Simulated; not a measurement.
# SrCl2 (fluorite (111) film, 2 layers): band gap by G0W0 on LDA, part 2 of 2

How far does one-shot GW move the LDA gap of SrCl2 (fluorite (111) film, 2 layers)?

LDA, then G0W0 on it, plane waves, PAW. Known limits of the many-body steps: finite bands, screening cutoff and k mesh; no spin-orbit coupling in G0W0; screening cutoff under 40 eV in some runs.

So far. Step 3 (Bands along the symmetry lines): Over mesh and path the gap is 5.010 eV, from k = (0.500, 0.000, 0.000) to k = Γ. The least direct gap found is 5.268 eV, at k = Γ. The program's warnings for this run: xc potential rough in thin density.

## Step 4: The quasiparticle correction

G0W0 replaces the xc potential by a self-energy built once from the orbitals of the start. Levels are corrected in the window of bands that the input names, at points of the mesh.

This step: G0W0 on LDA, plane waves, PAW.

input.yaml

```yaml
crystal:
  lattice:
    - [4.9332718803, 0.0, 0.0]
    - [-2.4666359402, 4.2723387721, 0.0]
    - [0.0, 0.0, 34.6]
  atoms:
    - { symbol: Cl, position: [0.6666666667, 0.3333333333, 0.5283983779] }
    - { symbol: Sr, position: [0.0, 0.0, 0.5542290887] }
    - { symbol: Cl, position: [0.3333333333, 0.6666666667, 0.5823571795] }
    - { symbol: Cl, position: [0.3333333333, 0.6666666667, 0.4176428205] }
    - { symbol: Sr, position: [0.6666666667, 0.3333333333, 0.4457709113] }
    - { symbol: Cl, position: [0.0, 0.0, 0.4716016221] }
  periodic: [true, true, false]
kpoints:
  mp_grid: { grid: [3, 3, 1] }
hamiltonian:
  xc: lda
scf:
  occupations: { method: fixed }
  convergence: { dr2_threshold: 1.0e-10 }
gw:
  n_empty_bands: 867
  ecut_chi: 65.0
  qp_bands: [v2, c2]
  qp_kpoints: band_edges
  screening: { model: contour_deformation }
```

Launch:

```sh
$ dft run input.yaml --threads 4 --pin off --max-ram 17510MiB --backend cpu --events-out ev --progress --plain --runs-dir out
```

Numbers of over 12 decimals in the logs are rounded to 6 here.

The log of the run:

```text
[...]
Crystal: 6 atoms, lattice volume = 729.251 Å³
Basis set: ecut = 420 eV, 14269 PW (Γ)
Bands: 30, of which v1, the nominal top of the filled ones, is band 24 counted from 1 (23 counted from 0)
Symmetry: 12 space group operations
[...]
k-points: 3 of 9
[...]
SCF iter   1: F=—  HF=-11079.319544 eV  |F-HF|=—  |Δ(HF+E_count)|=         —  Δρ=2.96e-3  dr2=6.82e-2  ethr=1.77e-3  ⟨swp⟩=8.3  Hψ=545  notcnv=0  defer=14
[...]
SCF iter  10: F=-11079.299033 eV  HF=-11079.299033 eV  |F-HF|=6.18e-11  |Δ(HF+E_count)|=  1.09e-10  Δρ=3.02e-8  dr2=8.22e-12  ethr=1.00e-12  ⟨swp⟩=30.7  Hψ=864  notcnv=0
SCF 1 converged in 10 iterations: F = -11079.299033 eV  dr2 = 8.22e-12
[...]
G₀W₀ screening: q 1/3
[... further progress lines ...]
[...]
SCF converged after 10 iterations
Free energy (F): -11079.299033 eV
[...]
Internal energy: -11079.299033 eV  (E = F + TS)
E sigma→0 (E₀):  -11079.299033 eV
Fermi energy:    -7.228875 eV
[...]
--- Band table (eV) ---
  k-point 0: bands = [... 20 lower, -7.7100, -7.6001, -7.4436, -7.4436, -2.1760, -1.4726 (-1.4726°), -1.1138, -1.1138, ... 2 higher]
  k-point 1: bands = [... 20 lower, -7.5593, -7.5415, -7.4542, -7.2388, -1.4420, -1.0483 (-1.0483°), -0.8409 (-0.8409°), -0.7667 (-0.7667°), ... 2 higher]
  k-point 2: bands = [... 20 lower, -7.5024, -7.4613, -7.4613, -7.2289, -1.2465, -0.8567, -0.8567, -0.3931, ... 2 higher]
  ° read free of the cell's end (the report's vacuum.weakly_bound_levels)
--- G₀W₀: contour deformation, 5 samples at zero and on the imaginary axis and 1 off it, 9 q-points, 867 empty bands' worth ---
  eigenvalues of the whole cell's RPA ε∞ on this k-mesh (on a slab, of 1 + 4πα/V) = 1.1497, 1.4496, 1.4496; static W/v taken at q = 0 is 0.759711
  gw.qp_kpoints: band_edges: 3 of 3 stored k-points solved, in 1 pass; an edge of the gap read off the rows below is read off those points alone
    ik  band        ε_KS         Σx   Σc(E_QP)       V_xc       Z   E_QP_lin       E_QP  E_QP is
     0    23     -7.4436   -20.8647     2.5138   -16.7599  0.8033    -9.0661    -9.0346  root
     0    24     -7.4436   -20.8647     2.5138   -16.7599  0.8033    -9.0661    -9.0346  root
     0    25     -2.1760    -3.8610    -2.6344    -7.7634  0.8756    -0.8947    -0.9081  root
     0    26     -1.4726    -3.2935    -2.1462    -6.6001  0.8843    -0.3007    -0.3122  root
     1    23     -7.4542   -20.5520     2.5361   -16.3878  0.8014    -9.1174    -9.0823  root
     1    24     -7.2388   -20.6700     2.5283   -16.5289  0.8020    -8.8851    -8.8515  root
     1    25     -1.4420    -5.1886    -3.2233   -10.1400  0.8537     0.3160     0.2860  root
     1    26     -1.0483    -4.1372    -2.7165    -8.3606  0.8678     0.4810     0.4585  root
     2    23     -7.4613   -20.6235     2.4767   -16.5746  0.8039    -9.0638    -9.0334  root
     2    24     -7.2289   -20.7042     2.5187   -16.5910  0.8017    -8.8561    -8.8234  root
     2    25     -1.2465    -5.6385    -3.3058   -10.6768  0.8483     0.5167     0.4860  root
     2    26     -0.8567    -5.0678    -3.2302   -10.0774  0.8536     0.9575     0.9227  root
```

Elapsed: 4 min, on 4 threads of Arm Neoverse V1, shared host; peak memory 6.6 GiB; 16 min of CPU time.

This step gave:

* bands summed: 891
* plane waves in the screening matrix: 879
* q-points in the mesh: 9
* G0W0 gap over the corrected points: 7.915 eV
* k of the valence top: 0.3333, 0.3333, 0
* k of the conduction bottom: 0, 0, 0
* starting gap on the mesh: 5.053 eV
* Z at the valence top: 0.8017
* Z at the conduction bottom: 0.8756
* least direct G0W0 gap over the corrected points: 8.127 eV

Over all 3 irreducible mesh points the G0W0 gap is 7.915 eV, from k = (0.333, 0.333, 0.000) to k = Γ. The LDA gap of this run on the mesh is 5.053 eV. The two states that bound the G0W0 gap lie that far apart at the start, so the correction of the gap is 7.915 − 5.053 = +2.862 eV. The start of this run differs from the step before in mesh (6×6×1 and 3×3×1).

Labels follow the order of the start: v1 is the top filled band, c1 the lowest empty one; levels that stay degenerate share a row, the window can cut a multiplet, doubted levels are not marked in this list, bands outside the window were not corrected, and the list may be a part of the corrected levels. The levels before and after the correction (eV, zero at the valence-band top of each column):

|  | conduction bottom | valence top |
| --- | --- | --- |
| Kohn-Sham | 5.05 | 0.00 |
| G0W0 | 7.92 | 0.00 |

|  | level | occupation | energy (eV) |
| --- | --- | --- | --- |
| Kohn-Sham | Γ v2-v1 | 2 | -0.215 |
| Kohn-Sham | Γ c1 | 0 | 5.053 |
| Kohn-Sham | Γ c2 | 0 | 5.756 |
| Kohn-Sham | (0.333 0.333 0) v2 | 2 | -0.232 |
| Kohn-Sham | (0.333 0.333 0) v1 | 2 | 0.000 |
| Kohn-Sham | (0.333 0.333 0) c1 | 0 | 5.982 |
| Kohn-Sham | (0.333 0.333 0) c2 | 0 | 6.372 |
| G0W0 | Γ v2-v1 | 2 | -0.211 |
| G0W0 | Γ c1 | 0 | 7.915 |
| G0W0 | Γ c2 | 0 | 8.511 |
| G0W0 | (0.333 0.333 0) v2 | 2 | -0.210 |
| G0W0 | (0.333 0.333 0) v1 | 2 | 0.000 |
| G0W0 | (0.333 0.333 0) c1 | 0 | 9.309 |
| G0W0 | (0.333 0.333 0) c2 | 0 | 9.746 |

The parts of the quasiparticle energy for the two states that bound the G0W0 gap, in eV on the run's own scale (QP = start + Σx + Σc − Vxc, with Σc at the quasiparticle energy):

| edge | k | band | start | Σx | Σc | Vxc | Z | QP |
| --- | --- | --- | --- | --- | --- | --- | --- | --- |
| valence top | (0.333, 0.333, 0.000) | 24 | −7.229 | −20.704 | 2.519 | −16.591 | 0.802 | −8.823 |
| conduction bottom | Γ | 25 | −2.176 | −3.861 | −2.634 | −7.763 | 0.876 | −0.908 |

## Step 5: Spin-orbit coupling in LDA

This run has two-component orbitals with spin-orbit coupling.

This step: DFT, LDA with spin-orbit coupling, plane waves, PAW.

input.yaml, the sections that differ from step 4:

```yaml
kpoints:
  mp_grid: { grid: [6, 6, 1] }
  band_path:
    path: [[0.0, 0.0, 0.0], [0.5, 0.0, 0.0], [0.3333333333, 0.3333333333, 0.0]]
    npoints: 1
scf:
  occupations: { method: fixed }
  n_extra_bands: 12
magnetization:
  noncollinear: true
  spin_orbit: true
output:
  eigenvalues: true
  forces: true
  stress: true
# crystal, hamiltonian: as in step 4
# gw: removed
```

The log of the run:

```text
[...]
non-collinear run that drives no moment, with spin-orbit: no starting moment large enough to seed its density (crystal.atoms[].spin), no starting occupations that ask for one, no magnetisation constraint and no magnetic field, so the semilocal B_xc is pinned to zero
Crystal: 6 atoms, lattice volume = 729.251 Å³
Basis set: ecut = 420 eV, 14269 PW (Γ)
Bands: 60, of which v1, the nominal top of the filled ones, is band 48 counted from 1 (47 counted from 0)
Symmetry: 12 space group operations + 12 with time reversal
[...]
k-points: 7 of 36
Projection manifold: j_resolved (fully-relativistic pseudo-atomic orbitals)
[...]
SCF iter   1: F=—  HF=-11081.409168 eV  |F-HF|=—  |Δ(HF+E_count)|=         —  Δρ=1.27e-2  dr2=2.80e0  dr2_m=0.00e0 (ungated)  ethr=3.10e-3  |M|=0.00e0 ∫|m|=0.00e0 μB  |m|>n=0.0e0 m-floor=0.0e0 τ_xc=0.0e0  β_m=0.30  ⟨swp⟩=12.4  Hψ=1207  notcnv=0  defer=72
[...]
spin=Noncollinear: Resta preconditioning applied to the charge; magnetization (m_x, m_y, m_z) channels mix plain (no charge-response kernel on spin).
SCF iter   2: F=—  HF=-11080.656646 eV  |F-HF|=—  |Δ(HF+E_count)|=   7.53e-1  Δρ=6.15e-3  dr2=6.39e-1  dr2_m=0.00e0 (ungated)  ethr=3.10e-3  |M|=0.00e0 ∫|m|=0.00e0 μB  |m|>n=0.0e0 m-floor=0.0e0 τ_xc=0.0e0  β_m=0.42  ⟨swp⟩=5.6  Hψ=445  notcnv=0  defer=60
[...]
SCF iter   8: F=-11080.513600 eV  HF=-11080.513600 eV  |F-HF|=7.41e-9  |Δ(HF+E_count)|=   2.86e-7  Δρ=3.19e-6  dr2=3.98e-8  dr2_m=0.00e0 (ungated)  ethr=2.08e-10  |M|=0.00e0 ∫|m|=0.00e0 μB  |m|>n=0.0e0 m-floor=0.0e0 τ_xc=0.0e0  ⟨swp⟩=30.6  Hψ=2566  notcnv=0
SCF 1 converged in 8 iterations: F = -11080.513600 eV  dr2 = 3.98e-8
[...]
SCF converged after 8 iterations
Magnetization: |M| = 0.0000 μB,  M = (+0.0000, +0.0000, +0.0000) μB
Absolute magnetization: 0.0000 μB (∫|m|)
  site 0: m = (+0.0000, +0.0000, +0.0000) μB, |m| = 0.0000 μB  (R = 1.18 Å)
  site 1: m = (+0.0000, +0.0000, +0.0000) μB, |m| = 0.0000 μB  (R = 1.18 Å)
  site 2: m = (+0.0000, +0.0000, +0.0000) μB, |m| = 0.0000 μB  (R = 1.24 Å)
  site 3: m = (+0.0000, +0.0000, +0.0000) μB, |m| = 0.0000 μB  (R = 1.24 Å)
  site 4: m = (+0.0000, +0.0000, +0.0000) μB, |m| = 0.0000 μB  (R = 1.18 Å)
  site 5: m = (+0.0000, +0.0000, +0.0000) μB, |m| = 0.0000 μB  (R = 1.18 Å)
Free energy (F): -11080.513600 eV
[...]
Internal energy: -11080.513600 eV  (E = F + TS)
E sigma→0 (E₀):  -11080.513600 eV
Fermi energy:    -7.184742 eV
[...]
--- Forces (eV/Å), atoms counted from 1 ---
  atom   1  Cl    -0.00000000     0.00000000    -0.00108103
  atom   2  Sr     0.00000000     0.00000000    -0.00089970
  atom   3  Cl    -0.00000000    -0.00000000    -0.00056094
  atom   4  Cl     0.00000000     0.00000000     0.00056094
  atom   5  Sr    -0.00000000    -0.00000000     0.00089970
  atom   6  Cl    -0.00000000    -0.00000000     0.00108103
  max |Σ_I F_I| component: 4.05e-18 eV/Å
--- 2D stress c σ (N/m, compression-positive) ---
       -2.978802       0.000000       0.000000
       -0.000000      -2.978802      -0.000000
        0.000000       0.000000       0.000000
  P = ½ c Tr σ = -2.9788 N/m
--- Band table (eV; the first three rows and the last of 7) ---
  k-point 0: bands = [... 44 lower, -7.4717, -7.4717, -7.3946, -7.3946, -2.1766, -2.1766, -1.4734 (-1.4734°), -1.4734 (-1.4734°), ... 8 higher]
  k-point 1: bands = [... 44 lower, -7.4462, -7.4462, -7.3991, -7.3991, -1.7789, -1.7789, -1.3329 (-1.3329°), -1.3329 (-1.3329°), ... 8 higher]
  k-point 2: bands = [... 44 lower, -7.4448, -7.4448, -7.2370, -7.2370, -1.4425, -1.4425, -1.0501 (-1.0501°), -1.0501 (-1.0501°), ... 8 higher]
  k-point 6: bands = [... 44 lower, -7.4557, -7.4557, -7.2272, -7.2272, -1.2473, -1.2473, -0.8638, -0.8638, ... 8 higher]
  ° read free of the cell's end (the report's vacuum.weakly_bound_levels)
```

It took 40 s on 4 threads; peak memory 2.4 GiB; 2.6 min of CPU time.

Numbers from this step:

```
gap                             : 5.008 eV
valence top at                  : M
conduction bottom at            : Γ
least direct gap                : 5.218 eV
cell height                     : 34.6 Å
thickness between outer atoms   : 5.699 Å
ionisation potential (top face) : 7.185 eV
electron affinity (top face)    : 2.177 eV
```

Over mesh and listed points the gap is 5.008 eV, from k = (0.500, 0.000, 0.000) to k = Γ. The least direct gap found is 5.218 eV, at k = Γ. LDA+SOC against LDA: 5.008 − 5.010 = −0.002 eV, with the same mesh, set of files (read in its fully relativistic form for the spin-orbit run) and cutoff, and both edges at the same k points. The spin-orbit run sees mesh and listed points alone, so its gap is an upper bound: the coupling can move an edge off these points, and the change over the zone, its sign included where it is small, is not known.

## Step 6: The runs together

Each gap is the least one over the points named; times are wall times on shared hosts, not benchmarks. A G0W0 time includes the run's own self-consistent start. Runs with listed points see these and the mesh alone, so an edge that moves elsewhere is missed. Rows marked * are further runs, not shown as steps, whose inputs differ from the G0W0 step on the same start in the columns given; solver thresholds can differ too.

| level | mesh | files, cutoff | bands summed, screening | points | gap (eV) | valence top | conduction bottom | least direct gap (eV) | time |
| --- | --- | --- | --- | --- | --- | --- | --- | --- | --- |
| LDA | 6×6×1 | soft_2 PAW, 420 eV | - | mesh and path | 5.010 | (0.500, 0.000, 0.000) | Γ | 5.268 | 10 s |
| LDA+SOC | 6×6×1 | soft_2 PAW, 420 eV | - | mesh and listed points | 5.008 | (0.500, 0.000, 0.000) | Γ | 5.218 | 40 s |
| G0W0@LDA* | 3×3×1 | soft_2 PAW, 420 eV | 381, 36 eV | all 3 irreducible mesh points | 7.762 | (0.333, 0.333, 0.000) | Γ | 7.968 | 55 s |
| G0W0@LDA | 3×3×1 | soft_2 PAW, 420 eV | 891, 65 eV | all 3 irreducible mesh points | 7.915 | (0.333, 0.333, 0.000) | Γ | 8.127 | 4 min |

## Step 7: Outcome

- LDA gap over mesh and path: 5.010 eV, from k = (0.500, 0.000, 0.000) to k = Γ
- G0W0@LDA gap over all 3 irreducible mesh points: 7.915 eV, from k = (0.333, 0.333, 0.000) to k = Γ
- LDA+SOC gap over mesh and listed points: 5.008 eV
- GW settings: 3×3×1 mesh, 867 empty bands, screening to 65 eV
- known limits: finite bands, screening cutoff and k mesh; no spin-orbit coupling in G0W0; screening cutoff under 40 eV in some runs

What this shows: Over all 3 irreducible mesh points the G0W0 gap is 7.915 eV, from k = (0.333, 0.333, 0.000) to k = Γ. The LDA gap of this run on the mesh is 5.053 eV. The two states that bound the G0W0 gap lie that far apart at the start, so the correction of the gap is 7.915 − 5.053 = +2.862 eV. The valence state moves by −8.823 − (−7.229) = −1.594 eV and the conduction state by −0.908 − (−2.176) = +1.268 eV, on the run's own scale; with 381 bands the edge states move by −1.391 and +1.318 eV, so the split between the edges depends on the bands and cutoff. Over mesh and path, LDA puts the valence top at k = (0.500, 0.000, 0.000), where no G0W0 correction was computed. The G0W0 gap over the whole zone is therefore not known from this run; at its settings it can only be equal to or under the 7.915 eV found, and no correction is carried over from another point. For the start itself the gap is 5.010 eV over mesh and path and 5.053 eV on the mesh of the G0W0 run, in runs that differ in mesh (6×6×1 and 3×3×1). From 381 bands and 36 eV to 891 bands and 65 eV the gap moves by 7.915 − 7.762 = +0.153 eV; bands and screening cutoff rise together, so their parts are not told apart. Two runs can't test a law of convergence, so the limit is not known. LDA+SOC against LDA: 5.008 − 5.010 = −0.002 eV, with the same mesh, set of files (read in its fully relativistic form for the spin-orbit run) and cutoff, and both edges at the same k points. The spin-orbit run sees mesh and listed points alone, so its gap is an upper bound: the coupling can move an edge off these points, and the change over the zone, its sign included where it is small, is not known. What spin-orbit coupling does to the G0W0 levels was not computed, so no sum with the G0W0 gap is formed. The G0W0 runs are scalar-relativistic. No pair of G0W0 runs that differ in the mesh alone is shown (3×3×1 is a supercell whose nearest images lie 15 Å apart), so the error from the mesh is not known here. G0W0 is shown with one set of atomic data (soft_2 PAW), so the error from the files is not known here. A screening cutoff under 40 eV is crude: G0W0@LDA with 381 bands at 36 eV.

[Paths, hosts, dates, memory and timing lines, banners, echoed tables and standing remarks are left out of the program output.]

[Logs are printed without paths, hosts, clocks, repeated set-up lines and the standing remarks that a program may print on its own settings, such as how far it seeks lower states.]

[Runs of the session that timed out or met a known fault of the program may be left out.]

[Cells called generated may have been cut or substituted from an entry of the Crystallography Open Database or the Materials Project.]

[Hosts, paths, dates, database ids (printed as entryN), source tags and the programs' standing remarks are cut or masked in the printed files.]
